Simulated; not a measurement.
# Dielectric response of KF (110) films, part 3 of 3

Wanted: ε of rocksalt KF (110) by finite fields on slabs, and the band edges against the vacuum where run.

Plane-wave DFT, LDA, built-in PAW (set soft_1); PAW set soft_1 (the session's first sound run).

So far, gap on the k-mesh (eV): step 2 (relaxation, 10 atoms, units 5) 4.88; step 17 (the relaxed film, single point, 24 atoms, units 12) 5.00; step 18 (single point, 24 atoms, units 12, field 0.1 V/Å) 3.96; step 19 (atoms held, 24 atoms, units 12, field -0.1 V/Å) 3.96; step 21 (field on, atoms free, 24 atoms, units 12, field 0.05 V/Å) 4.79.

## Step 22: Relaxing in the field, 24 atoms, units 12, field -0.05 V/Å (continued)

The steps of the relaxation:

```tsv
step	energy less that of the first step (eV)	largest force component (eV/Å)
1	0.0000	0.0290
2	-0.0002	0.0311
3	-0.0010	0.0012
4	-0.0010	0.0004
```

The run keeps the 4 symmetry operations that it works with, so distortions that break them were not tested.

The relaxed structure:

```xyz
24
Lattice="3.7830 0.0000 0.0000 0.0000 5.3500 0.0000 0.0000 0.0000 38.8066" Properties=species:S:1:pos:R:3
K     1.8915    2.6750    9.7351
F     1.8915    0.0000    9.7964
K     0.0000    0.0000   11.4028
F     0.0000    2.6750   11.3636
K     1.8915    2.6750   13.2017
F     1.8915    0.0000   13.2373
K     0.0000    0.0000   14.9756
F     0.0000    2.6750   14.9600
K     1.8915    2.6750   16.7385
F     1.8915    0.0000   16.7587
K     0.0000    0.0000   18.5191
F     0.0000    2.6750   18.5130
K     1.8915    2.6750   20.2823
F     1.8915    0.0000   20.2986
K     0.0000    0.0000   22.0613
F     0.0000    2.6750   22.0545
K     1.8915    2.6750   23.8278
F     1.8915    0.0000   23.8497
K     0.0000    0.0000   25.5959
F     0.0000    2.6750   25.5783
K     1.8915    2.6750   27.4041
F     1.8915    0.0000   27.4426
K     0.0000    0.0000   29.0599
F     0.0000    2.6750   29.0225
```

The relaxation took 4 steps and lowered the energy by 9.9e-4 eV; the largest force on the free atoms ends at 3.9e-4 eV/Å.

The dipole is -0.102 e·Å, and the gap on the mesh 4.793 eV.

## Step 23: Response with the atoms relaxed, 24 atoms, units 12

This step: plane-wave DFT, LDA, built-in PAW (set soft_1); response to a field along the normal, atoms relaxed; PAW set soft_1.

This step gave:

* equivalent conductor thickness p/(ε₀AE): 18.33 Å
* inner field over outer field: 0.2049
* local ε in the middle: 4.881

Local field over the applied field, running mean. From the potentials at -0.05 and 0.05 V/Å; running mean over 1.892 Å, taken twice. Local field over applied field against z:

```tsv
z (Å)	local field over applied field
5	1.000
6	0.998
7	0.991
8	0.781
9	0.205
10	-0.0400
11	0.306
12	0.363
13	0.0720
14	0.0997
15	0.267
16	0.202
17	0.133
18	0.177
19	0.205
20	0.202
21	0.164
22	0.136
23	0.236
24	0.259
25	0.0606
26	0.0995
27	0.385
28	0.229
29	-0.0401
30	0.347
31	0.853
32	0.990
33	0.998
```

The induced dipole is that of a conductor 18.33 Å thick.

## Step 24: Electronic ε from the series

This step: plane-wave DFT, LDA, built-in PAW (set soft_1); permittivity from the thickness series, atoms held; PAW set soft_1.

Each added layer adds t(1 − 1/ε) to the dipole term, so the slope against thickness gives ε without a choice of where the film ends.

Numbers from this step:

```
slope                : 0.5147
intercept of the fit : 1.291 Å
ε of the interior    : 2.061
```

The equivalent conductor thickness by distance between the outer atoms:

```tsv
distance between the outer atoms (Å)	equivalent conductor thickness (Å)
6.92	4.85
12.24	7.59
19.32	11.2
```

By hand, from the thinnest and the thickest film: slope = (11.240 − 4.853) / (19.325 − 6.916) = 0.515, so ε = 1/(1 − 0.515) = 2.06.

## Step 25: Static ε from the series

This step: plane-wave DFT, LDA, built-in PAW (set soft_1); permittivity from the thickness series, atoms relaxed; PAW set soft_1.

The same fit for the relaxed films. The nearer its slope lies to 1, the more ε hangs on small errors.

This step gave:

| Quantity | Value |
| --- | --- |
| slope | 0.7981 |
| intercept of the fit | 2.903 Å |
| ε of the interior | 4.954 |

Table of equivalent conductor thickness by distance between the outer atoms:

```tsv
distance between the outer atoms (Å)	equivalent conductor thickness (Å)
6.92	8.42
19.32	18.3
```

By hand, from the thinnest and the thickest film: slope = (18.327 − 8.424) / (19.325 − 6.917) = 0.798, so ε = 1/(1 − 0.798) = 4.95. One nm of such a film has the capacitance of 3.9/4.95 = 0.79 nm of SiO₂ (its equivalent oxide thickness).

## Step 26: The same run with other settings: hamiltonian.xc = "pbesol"

This step: plane-wave DFT, LDA, built-in PAW (set soft_1), but for the change named below.

System of this step: KF (110), 5 units. The cell holds 10 atoms: 5 K and 5 F. Its edges and angles: a = 3.783 Å, b = 5.350 Å, c = 25.566 Å, α = 90.0°, β = 90.0°, γ = 90.0°. It derives from KF (rocksalt KF). Vacuum lies along c.

A run with a changed input: it repeats the earlier run at 0.1 V/Å, 5 units with hamiltonian.xc from lda to pbesol.

The input, input.yaml:

```yaml
crystal:
  lattice:
    - [3.78302128, 0.0, 0.0]
    - [0.0, 5.35, 0.0]
    - [0.0, 0.0, 25.5660425587]
  atoms:
    - { symbol: K, position: [0.5, 0.5, 0.3647354607] }
    - { symbol: F, position: [0.5, 0.0, 0.3661405056] }
    - { symbol: K, position: [0.0, 0.0, 0.4294679593] }
    - { symbol: F, position: [0.0, 0.5, 0.4286767638] }
    - { symbol: K, position: [0.5, 0.5, 0.5000000001] }
    - { symbol: F, position: [0.5, 0.0, 0.5000000005] }
    - { symbol: K, position: [0.0, 0.0, 0.5705320413] }
    - { symbol: F, position: [0.0, 0.5, 0.5713232353] }
    - { symbol: K, position: [0.5, 0.5, 0.6352645393] }
    - { symbol: F, position: [0.5, 0.0, 0.6338594941] }
kpoints:
  mp_grid: { grid: [8, 6, 1] }
hamiltonian:
  xc: pbesol
  pseudopotentials: { kind: paw, paw: { folder: soft_1 }, xc_functional: pbe }
scf:
  occupations: { method: fixed }
  convergence: { dr2_threshold: 1.0e-10 }
efield:
  axis: 3
  dipole_correction: true
  ramp_position: 0.97
  ramp_width: 0.06
  amplitude: 0.1
output:
  write_potential: true
  write_density: true
  volumetric_format: npy
```

Launch:

```console
dft run input.yaml --threads 4 --pin off --max-ram 8192MiB --backend cpu --events-out ev --progress --plain --runs-dir out
```

Run time: 16 s. Hardware: 4 threads of Arm Neoverse V2, shared host; peak memory 1.1 GiB; 64 s of CPU time.

Numbers from this step:

* gap on the k-mesh: 4.405 eV
* dipole along the normal: 0.05404 e·Å

```tsv
quantity	this run	earlier run	difference
dipole along the normal (e·Å)	0.05404	0.05428	-2.4e-4
gap on the k-mesh (eV)	4.405	4.538	-0.13
```

What moves beyond 0.01 in its unit (for the dipole 0.5 % and 5e-5 e·Å): gap on the k-mesh (-0.133 eV).

## Step 27: A changed input

This step: plane-wave DFT, LDA, built-in PAW (set soft_1).

Another changed input: it repeats the earlier run at 0.1 V/Å, 5 units with scf.occupations.method from fixed to gaussian, scf.occupations.width to 0.2 and scf.n_extra_bands to 16.

Changes to input.yaml since step 26:

```diff
@@ -19,7 +19,8 @@
 hamiltonian:
-  xc: pbesol
+  xc: lda
   pseudopotentials: { kind: paw, paw: { folder: soft_1 }, xc_functional: pbe }
 scf:
-  occupations: { method: fixed }
+  occupations: { method: gaussian, width: 0.2 }
   convergence: { dr2_threshold: 1.0e-10 }
+  n_extra_bands: 16
 efield:
```

The job ended after 18 s (4 threads; peak memory 1.2 GiB; 72 s of CPU time).

```tsv
quantity	this run	earlier run	difference
dipole along the normal (e·Å)	0.05428	0.05428	-1.9e-7
gap on the k-mesh (eV)	4.538	4.538	3.4e-6
```

Nothing in the table moves by 0.01 in its unit (for the dipole 0.5 % and 5e-5 e·Å).

The change did no harm here.

## Step 28: What came out

| Property | Result |
| --- | --- |
| electronic ε from the thickness series | 2.06 |
| static ε from the thickness series | 4.95 |
| local electronic ε, middle of 12 units | 2.06 |

What this shows: The films give an electronic ε of 2.06 and a static ε of 4.95. The slope of the series and the field inside the thickest film give 2.06 and 2.06, in agreement. Ions raise ε from 2.06 to 4.95. The static value rests on two thicknesses alone. The in-plane lattice constants are held at typed bulk values. Semilocal functionals tend to overestimate the electronic ε a little.

[Logs are printed without paths, hosts, clocks, repeated set-up lines and the standing remarks that a program may print on its own settings, such as how far it seeks lower states.]

[Hosts, paths, dates, database ids (printed as entryN), source tags and the programs' standing remarks are cut or masked in the printed files.]

[Maps of the electrostatic potential energy from the program leave out the sawtooth potential of an applied field or a dipole correction, so their vacuum need not be flat; planar profiles and work functions include it.]
